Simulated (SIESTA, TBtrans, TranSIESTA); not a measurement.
# Transport through Ca(111) with the stacking steps - - - -

Aim: how much does the transmission of Ca(111) with the stacking steps - - - - hang on the level of theory, and what does each level cost? The current runs along the third cell vector; the first and last atoms are layers of the leads.

Method: PBE, numerical atomic orbitals (DZP), PseudoDojo norm-conserving files converted to PSML; other levels are named step by step, in the first sound run; inputs show where later runs differ, in SIESTA 5.4.2, TranSIESTA 5.4.2 and TBtrans 5.4.2.

### 1. The starting structure

The cell holds 17 atoms: 17 Ca. Its edges and angles: a = 3.903 Å, b = 3.903 Å, c = 54.179 Å, α = 90.0°, β = 90.0°, γ = 60.0°. Regions: left electrode layer, 3 atoms (3 Ca); scattering region, 11 atoms (11 Ca); right electrode layer, 3 atoms (3 Ca). The structure's axis is c.

As a file:

```cif
data_structure
_symmetry_space_group_name_H-M 'P 1'
_symmetry_Int_Tables_number 1
_cell_length_a 3.9032
_cell_length_b 3.9032
_cell_length_c 54.1785
_cell_angle_alpha 90.000
_cell_angle_beta 90.000
_cell_angle_gamma 60.000
_cell_volume 714.84
loop_
_atom_site_label
_atom_site_type_symbol
_atom_site_fract_x
_atom_site_fract_y
_atom_site_fract_z
_atom_site_occupancy
Ca1 Ca 0.00000 0.00000 0.02941 1
Ca2 Ca 0.33333 0.33333 0.08824 1
Ca3 Ca 0.66667 0.66667 0.14706 1
Ca4 Ca 0.00000 0.00000 0.20588 1
Ca5 Ca 0.33333 0.33333 0.26471 1
Ca6 Ca 0.66667 0.66667 0.32353 1
Ca7 Ca 0.33333 0.33333 0.38235 1
Ca8 Ca 0.00000 0.00000 0.44118 1
Ca9 Ca 0.66667 0.66667 0.50000 1
Ca10 Ca 0.33333 0.33333 0.55882 1
Ca11 Ca 0.66667 0.66667 0.61765 1
Ca12 Ca 0.00000 0.00000 0.67647 1
Ca13 Ca 0.33333 0.33333 0.73529 1
Ca14 Ca 0.66667 0.66667 0.79412 1
Ca15 Ca 0.00000 0.00000 0.85294 1
Ca16 Ca 0.33333 0.33333 0.91176 1
Ca17 Ca 0.66667 0.66667 0.97059 1
```

### 2. One principal layer of the lead

The half-infinite leads enter through self-energies, which come from the Hamiltonian of one bulk principal layer. This run also gives the lead's Fermi level, to which the junction is matched.

Input file ELEC.fdf:

```
SystemLabel ELEC
NumberOfAtoms 3
NumberOfSpecies 1
%block ChemicalSpeciesLabel
  1 20 Ca
%endblock ChemicalSpeciesLabel
LatticeConstant 1.0 Ang
%block LatticeVectors
  3.903229 0.000000 0.000000
  1.951615 3.380296 0.000000
  0.000000 0.000000 9.560920
%endblock LatticeVectors
AtomicCoordinatesFormat Ang
%block AtomicCoordinatesAndAtomicSpecies
  0.000000 0.000000 1.593487 1
  1.951615 1.126765 4.780460 1
  3.903229 2.253531 7.967434 1
%endblock AtomicCoordinatesAndAtomicSpecies
XC.Functional GGA
XC.Authors PBE
PAO.BasisSize DZP
PAO.EnergyShift 0.01 Ry
PAO.SplitNorm 0.15
Mesh.Cutoff 300 Ry
ElectronicTemperature 300 K
Spin non-polarized
MaxSCFIterations 200
SCF.MustConverge true
SCF.DM.Tolerance 0.0001
SCF.H.Tolerance 0.001 eV
SCF.Mixer.Method Pulay
SCF.Mixer.Weight 0.05
SCF.Mixer.History 10
WriteMullikenPop 1
%block kgrid.MonkhorstPack
  8 0 0 0.0
  0 8 0 0.0
  0 0 10 0.0
%endblock kgrid.MonkhorstPack
Diag.ParallelOverK true
TS.HS.Save true
```

Started as:

```sh
$ OMP_NUM_THREADS=1 mpirun -n 4 siesta ELEC.fdf > dzp.lead.out
```

What it wrote:

```text
[set-up: chosen lines alone; mixer, timer, moment and ruler lines and repeats of a warning are left out throughout]
                           *  WELCOME TO SIESTA  *
reinit: Reading from file ELEC.fdf
reinit: System Label: ELEC
Semicore shell(s) with  8 electrons included in the valence for Ca
%block PAO.Basis                 # Define Basis set
# WARNING: This information might be incomplete!
Ca                    4                    # Species label, number of l-shells
 n=3   0   1                         # n, l, Nzeta
   3.189
   1.000
 n=4   0   2                         # n, l, Nzeta
   8.412      6.393
   1.000      1.000
 n=3   1   1                         # n, l, Nzeta
   3.626
   1.000
 n=4   1   1                         # n, l, Nzeta
   8.412
   1.000
%endblock PAO.Basis
siesta: System type = bulk
initatomlists: Number of atoms, orbitals, and projectors:      3    27    54
redata: Spin configuration                          = none
redata: Mesh Cutoff                                 =   300.0000 Ry
redata: Max. number of SCF Iter                     =      200
Total number of electrons:    30.000000
siesta: k-grid: Number of k-points = 360
Attempting to read DM from file... Failed...
InitMesh: MESH = 36 x 36 x 100 = 129600
InitMesh: Mesh cutoff (required, used) =   300.000   302.345 Ry
[...]
iscf     Eharris(eV)        E_KS(eV)     FreeEng(eV)     dDmax    Ef(eV) dHmax(eV)
   scf:    1    -3149.948983    -3156.139180    -3156.144256  0.453976 -3.015260  2.284363
   scf:    2    -3156.177379    -3156.158341    -3156.163428  0.010635 -3.021040  2.142447
   scf:    3    -3156.401813    -3156.292392    -3156.297595  0.144338 -3.104606  0.026425
   scf:    4    -3156.287525    -3156.290177    -3156.295389  0.018648 -3.119076  0.280747
   scf:    5    -3156.294271    -3156.292403    -3156.297604  0.016437 -3.110734  0.015495
   scf:    6    -3156.292416    -3156.292410    -3156.297611  0.000825 -3.110572  0.002522
mix: Pulay -- inversion failed, > SVD [rank/size] 3 / 5
   scf:    7    -3156.292410    -3156.292410    -3156.297611  0.000156 -3.110487  0.000029
   scf:    8    -3156.292410    -3156.292410    -3156.297611  0.000001 -3.110486  0.000026
SCF Convergence by DM+H criterion
max |DM_out - DM_in|         :     0.0000007185
max |H_out - H_in|      (eV) :     0.0000261075
SCF cycle converged after 8 iterations
[...]
siesta: E_KS(eV) =            -3156.2924
[...]
Max    0.000479    constrained
[...]
siesta: Final energy (eV):
siesta:  Band Struct. =    -806.712752
siesta:       Kinetic =    1058.421541
siesta:       Hartree =     788.598043
siesta:         Edftu =       0.000000
siesta:       Eso     =       0.000000
siesta:    Ext. field =       0.000000
siesta:         Exch. =    -551.104997
siesta:         Corr. =     -40.062578
siesta:     Bulk bias =       0.000000
siesta:   Exch.-corr. =    -591.167575
siesta:  Ion-electron =   -2885.791706
siesta:       Ion-ion =   -1526.352713
siesta:       Ekinion =       0.000000
siesta: D3 dispersion =       0.000000
siesta:         Total =   -3156.292410
siesta:         Fermi =      -3.110486
[...]
WARNING: BASIS_ENTHALPY and BASIS_HARRIS_ENTHALPY files are deprecated. They will be removed in future releases.
[...]
Mulliken Atomic Populations:
Atom #   charge [q] valence [e]  Species
     1     0.000008    9.999992  Ca
     2    -0.000016   10.000016  Ca
     3     0.000008    9.999992  Ca
--------------------
 Total    -0.000000
[...]
Job completed
Job completed
```

The job ended after 5.6 s (4 MPI ranks of Intel Xeon Platinum 8259CL at 2.50GHz (Skylake/Cascade Lake), shared host; peak memory 0.69 GiB).

Numbers from this step:

```yaml
free_energy: -3156.2976 eV
fermi_energy: -3.110 eV
orbitals: 27
largest_coupling_past_the_next_principal_layer: 0 eV
```

SIESTA lists orbital radii in bohr. The longest on the lead's atoms, 8.41 bohr, is 4.45 Å, so two such orbitals overlap up to 8.90 Å; the nearest atoms of layers two apart are 12.95 Å apart. The projectors of the pseudopotentials let the Hamiltonian reach a little farther than the overlap.

A principal layer may touch only the next one. The stored Hamiltonian has no element past the next layer.

### 3. The junction at zero bias, case PBE, DZP

This step: PBE, numerical atomic orbitals (DZP), PseudoDojo norm-conserving files converted to PSML; open system by non-equilibrium Green functions (TranSIESTA 5.4.2).

Now the junction itself. A periodic cycle gives a start, then the density is found from Green functions with open boundaries, summed on a complex contour that starts below the deepest valence shell.

Input file DEV.fdf:

```
SystemLabel DEV
NumberOfAtoms 17
NumberOfSpecies 1
%block ChemicalSpeciesLabel
  1 20 Ca
%endblock ChemicalSpeciesLabel
LatticeConstant 1.0 Ang
%block LatticeVectors
  3.903229 0.000000 0.000000
  1.951615 3.380296 0.000000
  0.000000 0.000000 54.178549
%endblock LatticeVectors
AtomicCoordinatesFormat Ang
%block AtomicCoordinatesAndAtomicSpecies
  0.000000 0.000000 1.593487 1
  1.951615 1.126765 4.780460 1
  3.903229 2.253531 7.967434 1
  0.000000 0.000000 11.154407 1
  1.951615 1.126765 14.341381 1
  3.903229 2.253531 17.528354 1
  1.951615 1.126765 20.715328 1
  0.000000 0.000000 23.902301 1
  3.903229 2.253531 27.089275 1
  1.951615 1.126765 30.276248 1
  3.903229 2.253531 33.463222 1
  0.000000 0.000000 36.650195 1
  1.951615 1.126765 39.837169 1
  3.903229 2.253531 43.024142 1
  0.000000 0.000000 46.211116 1
  1.951615 1.126765 49.398089 1
  3.903229 2.253531 52.585063 1
%endblock AtomicCoordinatesAndAtomicSpecies
XC.Functional GGA
XC.Authors PBE
PAO.BasisSize DZP
PAO.EnergyShift 0.01 Ry
PAO.SplitNorm 0.15
Mesh.Cutoff 300 Ry
ElectronicTemperature 300 K
Spin non-polarized
MaxSCFIterations 200
SCF.MustConverge true
SCF.DM.Tolerance 0.002
SCF.H.Tolerance 0.03 eV
TS.SCF.DM.Tolerance 0.0001
TS.SCF.H.Tolerance 2.205e-04 Ry
SCF.Mixer.Method Pulay
SCF.Mixer.Weight 0.05
SCF.Mixer.History 10
WriteMullikenPop 1
%block kgrid.MonkhorstPack
  8 0 0 0.0
  0 8 0 0.0
  0 0 2 0.0
%endblock kgrid.MonkhorstPack
%block TS.Elecs
  Left
  Right
%endblock TS.Elecs
%block TS.Elec.Left
  HS ELEC.TSHS
  chemical-potential Left
  semi-inf-direction -A3
  electrode-position 1
  bulk true
  Eta 0.0001 eV
  Out-of-core true
  tbt.Out-of-core false
%endblock TS.Elec.Left
%block TS.Elec.Right
  HS ELEC.TSHS
  chemical-potential Right
  semi-inf-direction +A3
  electrode-position end -1
  bulk true
  Eta 0.0001 eV
  Out-of-core true
  tbt.Out-of-core false
%endblock TS.Elec.Right
%block TS.ChemPots
  Left
  Right
%endblock TS.ChemPots
%block TS.ChemPot.Left
  mu V/2
  contour.eq
    begin
      C-Left
      T-Left
    end
%endblock TS.ChemPot.Left
%block TS.Contour.C-Left
  part circle
  from -70.0 eV + V/2 to -10 kT + V/2
  points 40
  method g-legendre
%endblock TS.Contour.C-Left
%block TS.Contour.T-Left
  part tail
  from prev to inf
  points 10
  method g-fermi
%endblock TS.Contour.T-Left
%block TS.ChemPot.Right
  mu -V/2
  contour.eq
    begin
      C-Right
      T-Right
    end
%endblock TS.ChemPot.Right
%block TS.Contour.C-Right
  part circle
  from -70.0 eV - V/2 to -10 kT - V/2
  points 40
  method g-legendre
%endblock TS.Contour.C-Right
%block TS.Contour.T-Right
  part tail
  from prev to inf
  points 10
  method g-fermi
%endblock TS.Contour.T-Right
TS.Elecs.Neglect.Principal true
TS.Contours.Eq.Pole 2.5 eV
%block TS.Contours.nEq
  neq
%endblock TS.Contours.nEq
%block TS.Contour.nEq.neq
  part line
  from -|V|/2 - 5 kT to |V|/2 + 5 kT
  delta 0.02 eV
  method mid-rule
%endblock TS.Contour.nEq.neq
Diag.ParallelOverK true
SaveElectrostaticPotential true
DM.UseSaveDM true
SolutionMethod transiesta
TS.Voltage 0 eV
TS.SCF.dQ.Converge false
TS.Contours.nEq.Eta 0.005 eV
```

Started as:

```sh
$ OMP_NUM_THREADS=1 mpirun -n 4 siesta DEV.fdf > dzp.scf0.out
```

What it wrote:

```text
[set-up: chosen lines alone; mixer, timer, moment and ruler lines and repeats of a warning are left out throughout]
                           *  WELCOME TO SIESTA  *
reinit: Reading from file DEV.fdf
reinit: System Label: DEV
Semicore shell(s) with  8 electrons included in the valence for Ca
# WARNING: This information might be incomplete!
siesta: System type = bulk
initatomlists: Number of atoms, orbitals, and projectors:     17   153   306
redata: Spin configuration                          = none
redata: Mesh Cutoff                                 =   300.0000 Ry
redata: Max. number of SCF Iter                     =      200
Total number of electrons:   170.000000
siesta: k-grid: Number of k-points = 77
Electrode: Left has very few k-points in the semi-infinite direction, at least 20 is recommended.
ts: Voltage                                         =    0.0000 Volts
ts: Electronic temperature                          =  300.000000 K
ts: Solution method                                 =    BTD
ts:           >> Electrodes <<
ts: >> Left
ts:   Semi-infinite direction for electrode         = negative wrt. E3
ts:   Chemical shift                                =    0.000000 eV
ts:   Electronic temperature                        =  300.000000 K
ts:   Bulk H, S in electrode region                 =    T
ts: >> Right
ts:   Semi-infinite direction for electrode         = positive wrt. E3
ts:   Chemical shift                                =    0.000000 eV
ts:   Electronic temperature                        =  300.000000 K
ts:   Bulk H, S in electrode region                 =    T
ts:            >> Residual contour <<
ts:    Number of poles                              =   16
ts:          >> Equilibrium contour <<
 Left principal cell is perfect!
 Right principal cell is perfect!
Attempting to read DM, EDM from TSDE file... Failed...
Attempting to read DM from file... Failed...
transiesta: Initialization run using siesta
InitMesh: MESH = 36 x 36 x 576 = 746496
InitMesh: Mesh cutoff (required, used) =   300.000   312.386 Ry
[...]
iscf     Eharris(eV)        E_KS(eV)     FreeEng(eV)     dDmax    Ef(eV) dHmax(eV)
   scf:    1   -17849.731346   -17884.797470   -17884.820616  0.454967 -3.010385  3.766424
   scf:    2   -17883.909487   -17884.566132   -17884.589355  0.038205 -3.062755  9.372019
   scf:    3   -17883.036822   -17884.536059   -17884.559283  0.059632 -3.017908 13.102486
   scf:    4   -17886.370349   -17885.555232   -17885.578973  0.147067 -3.386794  5.685259
   scf:    5   -17885.669341   -17885.667863   -17885.691636  0.025528 -3.438515  0.287823
   scf:    6   -17885.668805   -17885.668917   -17885.692710  0.005237 -3.446726  0.233930
   scf:    7   -17885.668878   -17885.668909   -17885.692702  0.000345 -3.447403  0.223835
   scf:    8   -17885.669029   -17885.669020   -17885.692817  0.001432 -3.452094  0.180794
   scf:    9   -17885.669148   -17885.669110   -17885.692897  0.001839 -3.453359  0.160914
   scf:   10   -17885.669138   -17885.669125   -17885.692911  0.000367 -3.456276  0.150171
   scf:   11   -17885.669169   -17885.669203   -17885.692991  0.001640 -3.465977  0.017605
SCF Convergence by DM+H criterion
max |DM_out - DM_in|         :     0.0016395969
max |H_out - H_in|      (eV) :     0.0176046209
SCF cycle converged after 11 iterations
[...]
*  WELCOME TO TRANSIESTA  *
[...]
transiesta: Charge distribution, target =    170.00000
Total charge                  [Q]  :    170.00000
Device                        [D]  :    109.77466
Left                          [E1] :    29.77371
Left                 / device [C1] :     0.22615
Right                         [E2] :    29.77506
Right                / device [C2] :     0.22559
Other                         [O]  :      0.22483
Excess charge                [dQ]  : -2.55795E-13
ts-q:         D        E1        C1        E2        C2         dQ
ts-q:   109.745    29.774     0.220    29.775     0.238 -0.235E-01
[...]
iscf     Eharris(eV)        E_KS(eV)     FreeEng(eV)     dDmax    Ef(eV) dHmax(eV)
ts-scf:    1   -20544.874201   -20544.936586   -20544.936586  0.011584 -3.465977  1.421996
ts-q:   109.945    29.774     0.288    29.775     0.194  0.200E+00
ts-scf:    2   -20543.012751   -20544.831879   -20544.831879  0.067777 -3.465977 11.217856
ts-q:   109.812    29.774     0.235    29.775     0.232  0.526E-01
ts-scf:    3   -20544.504127   -20545.217269   -20545.217269  0.052139 -3.465977  1.590585
ts-q:   109.765    29.774     0.230    29.775     0.222 -0.938E-02
ts-scf:    4   -20544.644733   -20544.962168   -20544.962168  0.015175 -3.465977  0.630373
ts-q:   109.779    29.774     0.224    29.775     0.226  0.347E-02
ts-scf:    5   -20545.029194   -20544.997899   -20544.997899  0.005955 -3.465977  0.423095
ts-q:   109.776    29.774     0.226    29.775     0.228  0.350E-02
ts-scf:    6   -20545.033999   -20545.016498   -20545.016498  0.001589 -3.465977  0.069680
ts-q:   109.775    29.774     0.226    29.775     0.227  0.196E-02
ts-scf:    7   -20544.995992   -20545.006556   -20545.006556  0.000770 -3.465977  0.018037
ts-q:   109.776    29.774     0.225    29.775     0.227  0.135E-02
ts-scf:    8   -20544.991260   -20544.999021   -20544.999021  0.000573 -3.465977  0.011509
ts-q:   109.776    29.774     0.225    29.775     0.226  0.102E-02
ts-scf:    9   -20544.989624   -20544.994384   -20544.994384  0.000589 -3.465977  0.011178
ts-q:   109.777    29.774     0.225    29.775     0.226  0.909E-03
ts-scf:   10   -20544.990164   -20544.992295   -20544.992295  0.000221 -3.465977  0.005714
ts-q:   109.777    29.774     0.225    29.775     0.226  0.985E-03
ts-scf:   11   -20544.992059   -20544.992163   -20544.992163  0.000130 -3.465977  0.004841
ts-q:   109.777    29.774     0.225    29.775     0.226  0.921E-03
ts-scf:   12   -20544.991113   -20544.991650   -20544.991650  0.000020 -3.465977  0.003449
ts-q:   109.777    29.774     0.225    29.775     0.226  0.927E-03
ts-scf:   13   -20544.991517   -20544.991582   -20544.991582  0.000010 -3.465977  0.003238
ts-q:   109.777    29.774     0.225    29.775     0.226  0.939E-03
ts-scf:   14   -20544.990755   -20544.991166   -20544.991166  0.000045 -3.465977  0.001148
SCF Convergence by DM+H criterion
max |DM_out - DM_in|         :     0.0000451661
max |H_out - H_in|      (eV) :     0.0011481104
     Q(TS) - Q(dev)          :     0.0009385877
SCF cycle converged after 14 iterations
[...]
siesta: E_KS(eV) =           -17885.6954
[...]
Max    0.014453    constrained
[...]
Max    0.014453    constrained
[...]
transiesta: Charge distribution, target =    170.00000
Total charge                  [Q]  :    170.00094
Device                        [D]  :    109.77656
Left                          [E1] :    29.77371
Left                 / device [C1] :     0.22508
Right                         [E2] :    29.77506
Right                / device [C2] :     0.22570
Other                         [O]  :      0.22483
Excess charge                [dQ]  :  9.38588E-04
[...]
siesta: Final energy (eV):
siesta:  Band Struct. =   -4633.369630
siesta:       Kinetic =    5997.912527
siesta:       Hartree =    4406.822561
siesta:         Edftu =       0.000000
siesta:       Eso     =       0.000000
siesta:    Ext. field =       0.000000
siesta:         Exch. =   -3122.967259
siesta:         Corr. =    -227.024316
siesta:     Bulk bias =       0.000000
siesta:   Exch.-corr. =   -3349.991576
siesta:  Ion-electron =  -16291.154202
siesta:       Ion-ion =   -8649.284741
siesta:       Ekinion =       0.000000
siesta: D3 dispersion =       0.000000
siesta:         Total =  -17885.695431
ts:         E-dN  =       0.000000
ts:     Band Stru =   -2996.061761
ts:       Kinetic =    3882.244652
ts:      Ion-elec =  -16834.782063
ts:         Total =  -20544.991166
siesta:         Fermi =      -3.465977
[...]
WARNING: BASIS_ENTHALPY and BASIS_HARRIS_ENTHALPY files are deprecated. They will be removed in future releases.
[...]
Mulliken Atomic Populations:
Atom #   charge [q] valence [e]  Species
     1     0.000670    9.999330  Ca
     2    -0.000307   10.000307  Ca
     3     0.000970    9.999030  Ca
     4     0.001953    9.998047  Ca
     5     0.001091    9.998909  Ca
     6    -0.008785   10.008785  Ca
     7     0.001882    9.998118  Ca
     8     0.005230    9.994770  Ca
     9     0.001891    9.998109  Ca
    10    -0.008782   10.008782  Ca
    11     0.001043    9.998957  Ca
    12     0.002616    9.997384  Ca
    13     0.000689    9.999311  Ca
    14    -0.000777   10.000777  Ca
    15     0.000834    9.999166  Ca
    16    -0.000644   10.000644  Ca
    17    -0.000512   10.000512  Ca
--------------------
 Total    -0.000939
[...]
Job completed
Job completed
```

Wall time 65 s (4 MPI ranks); peak memory 0.92 GiB.

Numbers from this step:

* orbitals: 153
* excess charge of the open region: 9.39e-4 e

The open region is not held to a fixed charge; it ends 9.4e-4 electron over neutrality, which is small.

(Continued in part 2 of 3.)

[Logs are printed without paths, hosts, clocks, repeated set-up lines and the standing remarks that a program may print on its own settings, such as how far it seeks lower states.]

[Hosts, paths, dates, database ids (printed as entryN), source tags and the programs' standing remarks are cut or masked in the printed files.]

[The hand estimate by Mott's formula is printed only where it lies within 25 % of the full integral.]
